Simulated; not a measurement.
# Testing the spherical-atom relations for the screened Os 5d interactions in cubic KOsF₃

## What is wanted

A many-body model of an Os d shell needs a matrix of direct elements $U_{m,m'}$ and exchange elements $J_{m,m'}$. Many codes accept only three numbers, the Slater integrals $F^0$, $F^2$, $F^4$ or Racah's $A$, $B$, $C$, and build the matrix as if the atom were spherical. This memo tests whether that reduction is safe for KOsF₃ in the ideal cubic perovskite structure, a model cell that need not be a known phase.

## The model and its assumptions

With a screened interaction $W$ and real orbitals $\varphi_m$,

$$U_{m,m'}=\iint \varphi_m^2(\mathbf r)\,W(\mathbf r,\mathbf r')\,\varphi_{m'}^2(\mathbf r')\,d^3r\,d^3r'$$

$$J_{m,m'}=\iint \varphi_m\varphi_{m'}(\mathbf r)\,W(\mathbf r,\mathbf r')\,\varphi_m\varphi_{m'}(\mathbf r')\,d^3r\,d^3r'$$

Two approximations follow.

1. All five orbitals are pure d functions with one common radial function.
2. $W$ depends only on $r$, $r'$ and the angle between $\mathbf r$ and $\mathbf r'$, measured from the Os nucleus, as the bare $1/r_{12}$ does.

The expansion of $W$ in spherical harmonics then leaves only the orders 0, 2 and 4 for a d shell, hence three integrals. Racah's combinations are

$$A=F^0-\frac{F^4}{9},\qquad B=\frac{F^2}{49}-\frac{5F^4}{441},\qquad C=\frac{35F^4}{441}$$

and the angular integrals give

$$J_{x^2-y^2,xy}=C,\qquad J_{z^2,xz}=B+C$$

$$J_{xy,xz}=J_{x^2-y^2,xz}=3B+C,\qquad J_{z^2,xy}=J_{z^2,x^2-y^2}=4B+C$$

$$U_{m,m}=A+4B+3C,\qquad U_{m,m'}=U_{m,m}-2J_{m,m'}$$

The crystal puts both approximations in doubt. The e_g orbitals point at the fluoride ions and mix with them more than the t₂g orbitals do. As the model has no anion orbitals, this mixing appears as tails of the d functions on fluorine.

| quantity | symbol | value | unit | origin |
| --- | --- | --- | --- | --- |
| exchange element between x²−y² and xy | $J_{x^2-y^2,xy}$ | 0.237 | eV | computed [1] |
| exchange element between z² and xy | $J_{z^2,xy}$ | 0.372 | eV | computed [1] |
| direct element within one t₂g orbital | $U_{xy,xy}$ | 5.191 | eV | computed [1] |
| bare direct element within a t₂g orbital, a measure of its compactness | $V_{xy,xy}$ | 13.36 | eV | computed [1] |
| the same within an e_g orbital | $V_{z^2,z^2}$ | 11.73 | eV | computed [1] |

[1] Computed: unnamed code, constrained RPA on PBE, plane waves, PAW.

## The working

The two exchange elements fix $C$ and $B$:

$$C=J_{x^2-y^2,xy}=0.237\ \text{eV}$$

$$B=\frac{J_{z^2,xy}-J_{x^2-y^2,xy}}{4}=\frac{0.372-0.237}{4}=0.0338\ \text{eV}$$

The direct element of a t₂g orbital fixes $A$:

$$A=U_{xy,xy}-4B-3C=5.191-4\times0.0338-3\times0.237=4.345\ \text{eV}$$

Inverting Racah's definitions gives the Slater integrals:

$$F^4=\frac{441\,C}{35}=\frac{441\times0.237}{35}=2.99\ \text{eV}$$

$$F^2=49B+7C=49\times0.0338+7\times0.237=3.32\ \text{eV}$$

$$F^0=A+\frac{F^4}{9}=4.345+\frac{2.99}{9}=4.68\ \text{eV}$$

$$\frac{F^4}{F^2}=\frac{2.99}{3.32}=0.901$$

The remaining elements are now predictions:

$$J_{xy,xz}=3B+C=3\times0.0338+0.237=0.338\ \text{eV}$$

$$J_{z^2,x^2-y^2}=4B+C=4\times0.0338+0.237=0.372\ \text{eV}$$

$$U'_{xy,xz}=U_{xy,xy}-2J_{xy,xz}=5.191-2\times0.338=4.515\ \text{eV}$$

$$U_{z^2,z^2}=A+4B+3C=4.345+4\times0.0338+3\times0.237=5.191\ \text{eV}$$

The second and fourth lines return input values: a sphere requires $J_{z^2,x^2-y^2}=J_{z^2,xy}$ and equal $U_{m,m}$ for all orbitals. They test those equalities directly.

The Slater-averaged Hund coupling, which equals 7/5 of the mean exchange over the ten orbital pairs, is

$$J_S=\frac{F^2+F^4}{14}=\frac{3.32+2.99}{14}=0.451\ \text{eV}$$

| step | symbol | value | unit |
| --- | --- | --- | --- |
| Racah C | $C$ | 0.237 | eV |
| Racah B | $B$ | 0.0338 | eV |
| Racah A | $A$ | 4.345 | eV |
| Slater integral F⁴ | $F^4$ | 2.99 | eV |
| Slater integral F² | $F^2$ | 3.32 | eV |
| Slater integral F⁰ | $F^0$ | 4.68 | eV |
| ratio F⁴/F² | $F^4/F^2$ | 0.901 | – |
| predicted exchange between two t₂g orbitals | $J_{xy,xz}$ | 0.338 | eV |
| predicted exchange between the two e_g orbitals | $J_{z^2,x^2-y^2}$ | 0.372 | eV |
| predicted direct element between two t₂g orbitals | $U'_{xy,xz}$ | 4.515 | eV |
| predicted direct element within an e_g orbital | $U_{z^2,z^2}$ | 5.191 | eV |
| Slater-averaged Hund coupling | $J_S$ | 0.451 | eV |

## Comparison with the computed elements

The reference values come from the same level of calculation as the inputs, constrained RPA on PBE. The comparison therefore tests the spherical form, not the accuracy of the interactions.

| quantity | by hand | reference | unit | hand value less reference |
| --- | --- | --- | --- | --- |
| exchange between t₂g orbitals | 0.338 | 0.380 (a) | eV | −0.0420 (−11.1 %) |
| exchange between e_g orbitals | 0.372 | 0.382 (a) | eV | −0.010 (−2.6 %) |
| direct element between t₂g orbitals | 4.515 | 4.377 (a) | eV | +0.14 (+3.2 %) |
| direct element within an e_g orbital | 5.191 | 4.453 (a) | eV | +0.738 (+16.6 %) |

(a) Full calculation, as in [1].

Both exchange predictions are too low, the t₂g one by 11.1 % and the e_g one by 2.6 %. Both inputs for $B$ and $C$ connect an e_g with a t₂g orbital. If the e_g functions merely had less weight on Os, such mixed elements would lie between the two pure kinds, and the e_g prediction would come out too high. Greater e_g spread can explain why the t₂g miss is the larger, but not why both have the same sign. A further weakening of the mixed elements is needed. Unlike radial functions overlap less than like ones, which acts in this direction; that this, or a direction-dependent $W$, accounts for the shortfall is conjecture.

The direct element between t₂g orbitals is too high by 0.14 eV. The exchange error enters it twice and supplies about 0.08 eV. The remaining 0.05 eV or so is a breach of $U'=U-2J$ within the t₂g shell itself, only about 1 % of $U'$.

The direct element within an e_g orbital is the clear failure, too high by 0.738 eV or 16.6 %.

## Answer and its doubt

The Os d shell does not obey the spherical relations well enough for one set of $A$, $B$, $C$ to replace the matrix. The orbital-resolved elements should be used.

If a code demands a single Hund coupling, about 0.47 eV is the better choice: putting the computed t₂g and e_g exchange elements into the ten-pair mean raises $J_S$ by about 0.02 eV. Cubic symmetry already fixes the six mixed pairs from the two inputs.

The separate Slater integrals are less secure. Fitting $B$ to the t₂g exchange at fixed $C$ would raise it by about 0.014 eV and $F^2$ by about 0.7 eV, bringing $F^4/F^2$ down to roughly 0.75. Fitting $B$ to the e_g exchange instead would leave the ratio near 0.87. How far it lies above the free-atom range of roughly 0.6 to 0.7 thus depends strongly on which elements are fitted. $F^0$ would fall by about 0.7 eV if the e_g direct element were used in place of the t₂g one.

All these values belong to the five-orbital model and its energy window. A t₂g-only model needs its own constrained RPA run, because transitions between t₂g and e_g then become part of the screening.

## What would do better

The bare exchange elements would show whether the weak mixed exchange comes from orbital shape or from screening. A model that includes the fluorine 2p orbitals should give more compact, more nearly atomic d functions; repeating the test there would show how much of the failure belongs to the d-only description.

## What the misses say of Os in KOsF₃

The bare direct elements identify the main cause of the e_g failure. The bare interaction is exactly spherical, yet the t₂g element exceeds the e_g one by a factor $13.36/11.73=1.139$. After screening the factor is $5.191/4.453=1.166$. Most of the inequality is therefore present in the orbitals before the crystal screens anything. Screening leaves nearly the same fraction of the bare value in both cases, about 0.39 for t₂g and 0.38 for e_g.

The departure from a spherical atom is thus chiefly a sign of Os–F bonding: the e_g orbitals, which form σ bonds with fluoride, spread further from Os than the t₂g orbitals, and two electrons in one of them repel each other less.

Wall times in the study that this comes from, which may hold more runs than are used here (PBE, KOsF3, 5 atoms, cutoff 420 eV), all on 4 threads of Arm Neoverse N1, shared host:

| run | k-mesh | screening k-mesh | wall time |
| --- | --- | --- | --- |
| cell relaxation | 6×6×6 | – | 8.7 s |
| SCF and constrained RPA | 8×8×8 | 4×4×4 | 2.3 min |
